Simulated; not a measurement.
**AlN (P6_3mc):Mg_Al-H (0), local modes and isotope shifts**

Aim: the vibrational modes that Mg_Al-H brings to AlN (P6_3mc) at charge 0. Model: a cell of 128 host atoms with 1 Mg put on a site of the host and 1 H added, relaxed beforehand.

Program: an electronic-structure code. Level of theory: plane-wave PAW DFT, LDA; finite-displacement force constants among the atoms nearest to a defect, the others at rest. Results are calculated unless marked as measured.

### Step 1. Starting point

The cell holds 129 atoms: 63 Al, 64 N, 1 Mg and 1 H. Cell: a = 14.568 Å, b = 14.568 Å, c = 11.658 Å, α = 125.1°, β = 125.1°, γ = 94.5°. It derives from AlN (space group P6_3mc). Nearest the centre at fractional (0.553, 0.386, 0.500): N94 at 0.27 Å, H129 at 1.31 Å, Mg117 at 1.85 Å, Al8 at 2.00 Å, Al86 at 2.00 Å, Al20 at 2.02 Å, N90 at 3.06 Å, N89 at 3.07 Å.

The cell's shortest repeat is 11.7 Å.

### Step 2. Vibrational modes, charge 0

Forces under small displacements give the force constants. A mode that lives on the defect needs only the atoms around it, at up to six displacements each.

The 5 atoms nearest to the defect's starting centre are displaced in turn, the others stay at rest.

The choice cuts a shell of neighbours at 2.02 Å, so modes on the outermost atoms depend on the cut, which can also split degenerate modes.

File phon.q0/input.yaml:

```yaml
crystal:
  lattice:
    - [-9.26631342, 5.34990855, 9.8865429]
    - [9.26631342, -5.34990855, 9.8865429]
    - [3.08877114, 5.34990855, -9.8865429]
  atoms:
    - { symbol: Al, position: [0.2053361506, 0.04004069278, -0.0011996735] }
    - { symbol: Al, position: [0.20708809029, 0.29163878962, 0.25105668989] }
    - { symbol: Al, position: [0.45806857422, 0.0404891349, 0.25131183568] }
    - { symbol: Al, position: [0.45794908102, 0.29149965924, -0.00044384792] }
    - { symbol: Al, position: [0.16395607335, 0.08155775816, 0.24909610111] }
    - { symbol: Al, position: [0.16483187175, 0.3330219982, -0.00076460904] }
    - { symbol: Al, position: [0.41621401469, 0.08254134672, -0.00088727388] }
    - { symbol: Al, position: [0.40913043752, 0.33398493969, 0.23846995706] }
    - { symbol: "N", position: [0.0114953435, 0.17878203386, 0.00061696588] }
    - { symbol: "N", position: [0.01151879134, 0.42857945039, 0.2506496535] }
    - { symbol: "N", position: [0.25981397837, 0.17779685467, 0.24995451495] }
    - { symbol: "N", position: [0.26147671441, 0.42866405239, 0.00050868561] }
    - { symbol: "N", position: [0.05235291174, 0.13622085478, 0.250077336] }
    - { symbol: "N", position: [0.05342592915, 0.38706873871, 0.00104962974] }
    - { symbol: "N", position: [0.30338338693, 0.13732550575, 0.00119689564] }
    - { symbol: "N", position: [0.30196455548, 0.38773332847, 0.25026707015] }
    - { symbol: Al, position: [0.20741363298, 0.04131124008, 0.50001184132] }
    - { symbol: Al, position: [0.20734901626, 0.29127835297, 0.75025984167] }
    - { symbol: Al, position: [0.45775841745, 0.04110498422, 0.75068482221] }
    - { symbol: Al, position: [0.45170872488, 0.28638501512, 0.50333368798] }
    - { symbol: Al, position: [0.16533500968, 0.08235935101, 0.74910910058] }
    - { symbol: Al, position: [0.16522633442, 0.33229896107, 0.49993979352] }
    - { symbol: Al, position: [0.41600074185, 0.08174264133, 0.50122532517] }
    - { symbol: Al, position: [0.4165173819, 0.33428606047, 0.7525628075] }
    - { symbol: "N", position: [0.0113545766, 0.17846537982, 0.5004165941] }
    - { symbol: "N", position: [0.01166852092, 0.42880543548, 0.75063203771] }
    - { symbol: "N", position: [0.26179910052, 0.17888315459, 0.75087301304] }
    - { symbol: "N", position: [0.25974436003, 0.42747966369, 0.49940793701] }
    - { symbol: "N", position: [0.05347386213, 0.13699796494, 0.75087170924] }
    - { symbol: "N", position: [0.0531731766, 0.38690634508, 0.50081143098] }
    - { symbol: "N", position: [0.30442108982, 0.13809641548, 0.5015784719] }
    - { symbol: "N", position: [0.30315363253, 0.38694569069, 0.75082152243] }
    - { symbol: Al, position: [0.20791997065, 0.54171344534, 0.0007220945] }
    - { symbol: Al, position: [0.20786097652, 0.79141000967, 0.25064352821] }
    - { symbol: Al, position: [0.45814908484, 0.54328651612, 0.25120105005] }
    - { symbol: Al, position: [0.45812608547, 0.7916059334, 0.00076994207] }
    - { symbol: Al, position: [0.16668648909, 0.58348384255, 0.25096185058] }
    - { symbol: Al, position: [0.16683389179, 0.83364777598, 0.00127581493] }
    - { symbol: Al, position: [0.41615350111, 0.58333591754, 0.0008633355] }
    - { symbol: Al, position: [0.4162978615, 0.83278998227, 0.25068594557] }
    - { symbol: "N", position: [0.01240672131, 0.67870781326, 0.00080908089] }
    - { symbol: "N", position: [0.01180746015, 0.92847798541, 0.25020890843] }
    - { symbol: "N", position: [0.26191618391, 0.67885373549, 0.25053973659] }
    - { symbol: "N", position: [0.26261825353, 0.92978746776, 0.00168334846] }
    - { symbol: "N", position: [0.055594257, 0.63734789251, 0.25287043046] }
    - { symbol: "N", position: [0.05462243898, 0.88728256247, 0.0012879756] }
    - { symbol: "N", position: [0.30322173669, 0.63682522075, 0.00044040005] }
    - { symbol: "N", position: [0.3035976424, 0.88665742608, 0.25052627937] }
    - { symbol: Al, position: [0.20770897684, 0.5414958869, 0.50040008454] }
    - { symbol: Al, position: [0.20828395279, 0.79183446005, 0.75087706393] }
    - { symbol: Al, position: [0.45673964388, 0.54316499928, 0.75075089503] }
    - { symbol: Al, position: [0.4580129553, 0.79175935132, 0.50088091312] }
    - { symbol: Al, position: [0.16666052052, 0.58319581914, 0.75058958591] }
    - { symbol: Al, position: [0.16605482987, 0.83299303683, 0.50055689473] }
    - { symbol: Al, position: [0.41572132651, 0.58512236365, 0.50221993943] }
    - { symbol: Al, position: [0.41615441067, 0.83278665357, 0.75059795556] }
    - { symbol: "N", position: [0.01253694757, 0.67932073113, 0.50090179489] }
    - { symbol: "N", position: [0.01070407899, 0.92813638305, 0.75011868519] }
    - { symbol: "N", position: [0.26197693909, 0.67905860511, 0.75090632263] }
    - { symbol: "N", position: [0.26188656096, 0.92909338719, 0.50089230239] }
    - { symbol: "N", position: [0.05444606334, 0.63774598355, 0.75090651228] }
    - { symbol: "N", position: [0.05462696425, 0.88804374704, 0.502948038] }
    - { symbol: "N", position: [0.30174632147, 0.63710411696, 0.4993055192] }
    - { symbol: "N", position: [0.30398902867, 0.88757400701, 0.75134381669] }
    - { symbol: Al, position: [0.70770640925, 0.04086375115, 0.00021741027] }
    - { symbol: Al, position: [0.70851133398, 0.29153203671, 0.24999411789] }
    - { symbol: Al, position: [0.95649229787, 0.04010500504, 0.24924976732] }
    - { symbol: Al, position: [0.95777723503, 0.29156522697, 0.001050553] }
    - { symbol: Al, position: [0.66646035192, 0.08239723357, 0.250126789] }
    - { symbol: Al, position: [0.66648052159, 0.3329322155, 0.00086492278] }
    - { symbol: Al, position: [0.91579711461, 0.08282418577, 0.00026036577] }
    - { symbol: Al, position: [0.91643585288, 0.33297422861, 0.25064043324] }
    - { symbol: "N", position: [0.51208452584, 0.17934485247, 0.00134044761] }
    - { symbol: "N", position: [0.51208166033, 0.42978176201, 0.24999025808] }
    - { symbol: "N", position: [0.76150480929, 0.17869886469, 0.25059333242] }
    - { symbol: "N", position: [0.76165013044, 0.42785505069, 0.00097539341] }
    - { symbol: "N", position: [0.55408652792, 0.1375426474, 0.2518424228] }
    - { symbol: "N", position: [0.55372793275, 0.38709211811, 0.00069497393] }
    - { symbol: "N", position: [0.80337932788, 0.1369469776, 0.00084062407] }
    - { symbol: "N", position: [0.80394411212, 0.38704490419, 0.2508556299] }
    - { symbol: Al, position: [0.70807533577, 0.04158842065, 0.50097731958] }
    - { symbol: Al, position: [0.70820727569, 0.29166926852, 0.75198834442] }
    - { symbol: Al, position: [0.95733540427, 0.04112544946, 0.75042282127] }
    - { symbol: Al, position: [0.95771423811, 0.29130295309, 0.50051295229] }
    - { symbol: Al, position: [0.66640500245, 0.08300839538, 0.75096567098] }
    - { symbol: Al, position: [0.67741745416, 0.33419599177, 0.50667368641] }
    - { symbol: Al, position: [0.91568499, 0.08211698787, 0.49947874362] }
    - { symbol: Al, position: [0.91771603937, 0.33324350035, 0.75204927783] }
    - { symbol: "N", position: [0.51139759986, 0.17763532893, 0.50143666509] }
    - { symbol: "N", position: [0.51302140348, 0.43122366837, 0.75390788114] }
    - { symbol: "N", position: [0.76165770774, 0.17862965182, 0.75069118021] }
    - { symbol: "N", position: [0.76356839542, 0.42993387488, 0.5014045346] }
    - { symbol: "N", position: [0.55360373056, 0.13664168087, 0.75139177808] }
    - { symbol: "N", position: [0.53656423625, 0.35805396482, 0.46483172195] }
    - { symbol: "N", position: [0.80367786014, 0.13724219976, 0.5010325868] }
    - { symbol: "N", position: [0.80563645566, 0.38772018699, 0.75383527138] }
    - { symbol: Al, position: [0.71085923305, 0.54341165639, 0.00454731054] }
    - { symbol: Al, position: [0.70768836908, 0.79141923833, 0.24999969069] }
    - { symbol: Al, position: [0.95835399698, 0.54170567938, 0.25073225574] }
    - { symbol: Al, position: [0.95641214161, 0.79010475631, -0.00200448447] }
    - { symbol: Al, position: [0.66644975417, 0.58356553231, 0.25029937325] }
    - { symbol: Al, position: [0.66435918016, 0.8313389026, -0.00219336929] }
    - { symbol: Al, position: [0.91886215122, 0.58513050854, 0.00512438223] }
    - { symbol: Al, position: [0.91613710434, 0.83156928404, 0.24965893491] }
    - { symbol: "N", position: [0.51134430138, 0.67909445284, 0.00184873482] }
    - { symbol: "N", position: [0.51188035421, 0.92858915056, 0.25099013247] }
    - { symbol: "N", position: [0.76166193542, 0.67936433027, 0.25157855649] }
    - { symbol: "N", position: [0.76095954006, 0.92800943327, -0.00049441229] }
    - { symbol: "N", position: [0.55366244176, 0.63730280273, 0.2507102473] }
    - { symbol: "N", position: [0.5534349593, 0.88800990506, 0.00178318135] }
    - { symbol: "N", position: [0.81150239767, 0.63852695491, 0.01388900762] }
    - { symbol: "N", position: [0.8033186905, 0.88653617887, 0.24978139722] }
    - { symbol: Al, position: [0.70974979693, 0.54338618695, 0.50064250814] }
    - { symbol: Al, position: [0.70784960181, 0.79045120449, 0.74949467799] }
    - { symbol: Al, position: [0.96028158711, 0.54347936709, 0.75287379209] }
    - { symbol: Al, position: [0.95762118233, 0.79156615987, 0.50056745459] }
    - { symbol: Mg, position: [0.6635189901, 0.57942938261, 0.74744603907] }
    - { symbol: Al, position: [0.66652477929, 0.83361125099, 0.50076333979] }
    - { symbol: Al, position: [0.9171507347, 0.58342536129, 0.50022639369] }
    - { symbol: Al, position: [0.91472141072, 0.83167447914, 0.74995748024] }
    - { symbol: "N", position: [0.51105819207, 0.67873889471, 0.49979609404] }
    - { symbol: "N", position: [0.51156274532, 0.92862892711, 0.7507066956] }
    - { symbol: "N", position: [0.76533865406, 0.68118683365, 0.74665934185] }
    - { symbol: "N", position: [0.76170239062, 0.92897315368, 0.50032418075] }
    - { symbol: "N", position: [0.54494012211, 0.63823041166, 0.74760012186] }
    - { symbol: "N", position: [0.55353594026, 0.88711214086, 0.50070934213] }
    - { symbol: "N", position: [0.80407081813, 0.63636135691, 0.49792134988] }
    - { symbol: "N", position: [0.803237827, 0.88771718033, 0.75014845239] }
    - { symbol: H, position: [0.47443063955, 0.2491745512, 0.32440917476] }
  host:
    repeats: [2, 2, 2]
    atoms:
      - { symbol: Al, position: [0.41517044, 0.08183711, 0.0] }
      - { symbol: Al, position: [0.41517044, 0.58183711, 0.5] }
      # ... 14 more atoms of the perfect host
basis:
  ecutwfc: 420
  xc_grid: 2
hamiltonian:
  xc: lda
kpoints:
  mp_grid: { grid: [1, 1, 1] }
scf:
  occupations: { method: fermi_dirac, width: 0.01 }
  max_iter: 100
output: {}
checkpoint:
  read: "../q0.relax_smeared.run"
  write: "../phon.q0.run"
  compress: false
  write_wavefunctions: false
  write_every: 100000
phonons:
  supercell: [1, 1, 1]
  displaced_sites: [7, 85, 93, 116, 128]
```

Launch:

```sh
dft run input.yaml --threads 4 --pin off --max-ram 7536MiB --backend cpu --events-out ev --progress --plain --runs-dir out
```

Numbers of over 12 decimals in the logs are rounded to 6 here.

Output:

```text
[... repeated set-up lines and file paths are left out, and long positions are rounded to six places ...]
Engine: dft, x86_64-unknown-linux-gnu
Pseudopotentials: kind: paw
Pseudopotential: Al, paw, valence charge 3, recommended cutoff 420 eV (normal), Al.paw
Pseudopotential: N, paw, valence charge 5, recommended cutoff 420 eV (normal), N.paw
Pseudopotential: Mg, paw, valence charge 10, recommended cutoff 420 eV (normal), Mg.paw
Pseudopotential: H, paw, valence charge 1, recommended cutoff 420 eV (normal), H.paw
Functional definition: SPW92
  exchange = slater_x
  correlation = pw_c
Crystal: 129 atoms, lattice volume = 1306.973 Å³
Basis set: ecut = 420 eV, 25531 PW (Γ), exchange–correlation on 200×200×160 points (8 copies of the dense FFT grid, shifted against one another)
Bands: 389, of which v1, the nominal top of the filled ones, is band 260 counted from 1 (259 counted from 0)
Symmetry: 1 space group operations
k-points: 1
Non-local potential: Al, projectors of the file, l = 0: 2, l = 1: 2, l = 2: 1
Non-local potential: N, projectors of the file, l = 0: 2, l = 1: 2, l = 2: 1
Non-local potential: Mg, projectors of the file, l = 0: 3, l = 1: 2, l = 2: 1
Non-local potential: H, projectors of the file, l = 0: 2, l = 1: 1
PAW form: soft (Blöchl's): semilocal exchange-correlation on the pseudo side does not see the compensation charge
PAW frozen core: Al, regenerated for the run's functional, and the local potential with it (the file was generated under x = pbe(κ = 0.804, μ = 0.219515), c = pbe(β = 0.066725))
PAW frozen core: N, regenerated for the run's functional, and the local potential with it (the file was generated under x = pbe(κ = 0.804, μ = 0.219515), c = pbe(β = 0.066725))
PAW frozen core: Mg, regenerated for the run's functional, and the local potential with it (the file was generated under x = pbe(κ = 0.804, μ = 0.219515), c = pbe(β = 0.066725))
PAW one-centre angular grid: Al, 110 points (default); XC on 64 Gauss nodes
PAW one-centre angular grid: N, 110 points (default); XC on 64 Gauss nodes
PAW one-centre angular grid: Mg, 110 points (default); XC on 64 Gauss nodes
PAW one-centre angular grid: H, 110 points (default); XC on 64 Gauss nodes
Initial density: read from a saved state, or passed on in memory by an earlier SCF of this step, an earlier step, the calling program or the single point that the run made first
Initial wavefunctions: those read from a saved state, or passed on in memory by an earlier step or the calling program
Functional: x = slater, c = lda
iter 1 solved again at ethr=2.33e-12 eV; its pass at ethr=3.10e-3 eV (dr2=1.21e-8 eV) is discarded
SCF iter   1: F=—  HF=-58351.903595 eV  |F-HF|=—  |Δ(HF+E_count)|=         —  Δρ=1.07e-6  dr2=1.20e-8  ethr=2.33e-12  ⟨swp⟩=2.0  Hψ=1083  notcnv=0
[...]
Free energy (F): -58351.903595 eV
Harris-Foulkes:  -58351.903595 eV  (|F-HF|=7.28e-12)
Internal energy: -58351.903595 eV  (E = F + TS)
E sigma→0 (E₀):  -58351.903595 eV
Fermi energy:    9.366532 eV
--- Per-component energies (eV) ---
  E_band       = 632.767390
  E_kinetic    = 10307.073198
  E_local      = -16108.696441  (includes V_loc(G=0)·N_el)
  E_nonlocal   = 3776.276254
  E_hartree    = 5598.795758
  E_xc         = -6455.289040
  E_vxc        = -6929.074722  (∫ρ·V_xc dr)
  E_paw        = -35804.143311  (= ΣΔE_a)
  E_vpaw       = -1610.407109  (= ΣTr[D̂ρ^β])
  E_aug_tail   = 0.004623  (compensation charges beyond the density's cutoff)
  E_ewald      = -19674.708075
  E_core_change = 8.783439  (= ΣΔE_core)
  E_smearing   = -0.000000  (= −TS)
  E_closure    = -0.000000  (closes the sum)
  Σ components = -58351.903595   (vs F -58351.903595, Δ=0.00e0)
--- Forces (eV/Å), atoms counted from 1 ---
  atom   1  Al    -0.00002341     0.00006144     0.00113485
  atom   2  Al     0.00002865    -0.00035870     0.00019427
  [... 5 atoms left out ...]
  atom   8  Al    -0.00058621     0.00106272     0.00001262
  [... 2 atoms left out ...]
  atom  11  N      0.00009652     0.00034003     0.00091997
  [... 8 atoms left out ...]
  atom  20  Al    -0.00081380    -0.00049628    -0.00025816
  [... 53 atoms left out ...]
  atom  74  N     -0.00053991    -0.00127319     0.00028539
  [... 11 atoms left out ...]
  atom  86  Al    -0.00020482    -0.00075870    -0.00017593
  [... 2 atoms left out ...]
  atom  89  N      0.00048760    -0.00011643     0.00095375
  atom  90  N     -0.00023926     0.00011294     0.00024668
  [... 3 atoms left out ...]
  atom  94  N     -0.00133176    -0.00050640     0.00070433
  [... 22 atoms left out ...]
  atom 117  Mg     0.00027758     0.00045616    -0.00057944
  [... 11 atoms left out ...]
  atom 129  H     -0.00005061    -0.00024466    -0.00052331
  max |Σ_I F_I| component: 7.29e-7 eV/Å
--- Band table (eV) ---
  k-point 0: bands = ["-64.6736", "-32.1564", "-32.0975", "-32.0870", [... 381 left out ...] "17.5390", "17.7858", "17.8141", "17.9233"]
--- Phonons: 30 displaced members + reference (amplitude 0.0025 Å, Σ member SCF iterations 180) ---
  symmetry images taken by strict's conditions (phonons.symmetry_images: auto; settled by no image being taken that strict refuses)
  force constants formed among 5 of 129 sites (Al 7, Al 85, N 93, Mg 116, H 128); the other 124 at rest. The modes move the named sites alone.
  the frequencies, the zero-point energy and the sums are of the block with the acoustic sum rule laid on its rows. Row sums over every site: 2.9e-4 eV/Å² at the most
  transpose residual: 2.9e-4 eV/Å²
  largest component of a force at the reference: 1.3e-3 eV/Å on a named site, 1.3e-3 eV/Å on a site at rest
  frequencies among the named sites at Γ of the cell (cm⁻¹): 305.65 324.77 380.26 417.51 430.35 441.47 446.77 485.77 493.16 526.62 593.36 634.53 977.54 983.91 3097.93
  unstable modes among the named sites: 0
  frequencies as built, with no sum rule (cm⁻¹): 305.64 324.77 380.26 417.51 430.35 441.46 446.77 485.77 493.16 526.62 593.36 634.53 977.54 983.90 3097.92
  zero-point energy: 0.653371 eV/cell   skipped modes (ω ≤ 0): 0
  not written: the harmonic force-constant file, the file of eigenvectors (these modes' are written with the force constants), the density of states and the dispersion, which are of every site
[key lines of the parts left out:]
SCF converged after 4 iterations
```

The job ended after 1.8 min (4 threads of AMD EPYC 9R45, shared host; peak memory 1.9 GiB).

Frequencies (cm⁻¹): 306, 325, 380, 418, 430, 441, 447, 486, 493, 527, 593, 635, 978, 984, 3098.

The highest modes, neighbours within 0.3 cm⁻¹ together, with the atoms that hold the largest share of the mass-weighted motion:

| mode (cm⁻¹) | modes | mostly on | share |
| --- | --- | --- | --- |
| 3098 | 1 | H129 | 0.94 |
| 984 | 1 | H129 | 0.92 |
| 978 | 1 | H129 | 0.96 |
| 635 | 1 | N94 | 0.80 |
| 593 | 1 | N94 | 0.73 |
| 527 | 1 | N94 and 2 Al | 0.92 |
| 493 | 1 | 2 Al atoms | 0.82 |
| 486 | 1 | 2 Al atoms | 0.97 |
| 447 | 1 | 2 Al atoms | 0.58 |
| 441 | 1 | 2 Al atoms | 0.80 |
| 430 | 1 | 2 Al atoms | 0.68 |
| 418 | 1 | Mg117 | 0.79 |

Displacements in the mode at 3098 cm⁻¹, the longest set to 1:

| atom | x | y | z |
| --- | --- | --- | --- |
| H129 | -0.82 | -0.47 | -0.31 |
| N94 | 0.06 | 0.03 | 0.02 |

The same force constants with one atom's mass changed (harmonic; one of equivalent atoms and modes; a selection: the three modes with most weight on each atom were tried, and rows pass where the shift fits the atom's share). 0.113 u is the muon, whose zero-point motion makes the harmonic value poor.

| atom | mass (u) | new mass (u) | mode (cm⁻¹) | with the new mass (cm⁻¹) | old over new |
| --- | --- | --- | --- | --- | --- |
| H129 | 1.008 | 0.113 | 3098 | 8977 | 0.345 |
| H129 | 1.008 | 0.113 | 984 | 2848 | 0.346 |
| H129 | 1.008 | 0.113 | 978 | 2872 | 0.340 |
| H129 | 1.008 | 2.014 | 3098 | 2262 | 1.370 |
| H129 | 1.008 | 2.014 | 984 | 727 | 1.353 |
| H129 | 1.008 | 2.014 | 978 | 714 | 1.370 |
| H129 | 1.008 | 3.016 | 3098 | 1906 | 1.625 |
| H129 | 1.008 | 3.016 | 984 | 626 | 1.571 |
| H129 | 1.008 | 3.016 | 978 | 624 | 1.566 |
| Mg117 | 24.305 | 25.983 | 418 | 406 | 1.029 |
| Mg117 | 24.305 | 25.983 | 380 | 368 | 1.032 |
| Mg117 | 24.305 | 25.983 | 306 | 297 | 1.029 |
| N94 | 14.007 | 15.000 | 634 | 618 | 1.027 |
| N94 | 14.007 | 15.000 | 593 | 579 | 1.024 |
| N94 | 14.007 | 15.000 | 527 | 520 | 1.013 |

### Step 3. What came out

```
atoms displaced      : 5
highest modes        : 3098, 984, 978, 635 cm⁻¹
highest mode lies on : H129, share 0.94
```

The highest mode among the displaced atoms lies at 3098 cm⁻¹, with a share of 0.94 on H129. More than 3 % above the host's highest zone-centre mode (945 cm⁻¹, from a linear-response run of the host's unit cell, which may be at another functional or a lower cutoff, so it is good to some per cent) lie 3098 cm⁻¹ (H129), 984 cm⁻¹ (H129), 978 cm⁻¹ (H129). A mode above the host's spectrum can't spread into the crystal, and holding atoms can only lower the highest mode, so that one is local unless the host has higher modes off the zone centre. In the relaxed cell the nearest neighbours of H129 are N94 at 1.05 Å, Al8 at 1.99 Å and Al86 at 1.99 Å. Deuterium moves the 3098 cm⁻¹ mode to 2262 cm⁻¹, a ratio of 1.370 against √2 = 1.414 for a hydrogen on a fixed wall. These values are harmonic: anharmonicity lowers a free stretch of hydrogen by some per cent, and for hydrogen in a short hydrogen bond or a bridge it is much larger. Limits: harmonic modes at zero temperature, the far atoms held, one cell of 129 atoms sampled at the zone centre, and LDA's own bond lengths, which move frequencies by a few per cent.

[Logs are printed without paths, hosts, clocks, repeated set-up lines and the standing remarks that a program may print on its own settings, such as how far it seeks lower states.]

[Hosts, paths, dates, database ids (printed as entryN), source tags and the programs' standing remarks are cut or masked in the printed files.]

[For some hosts the program warned that the k-mesh of the response run may be too coarse for force constants and the static dielectric constant; such warnings are not shown here.]
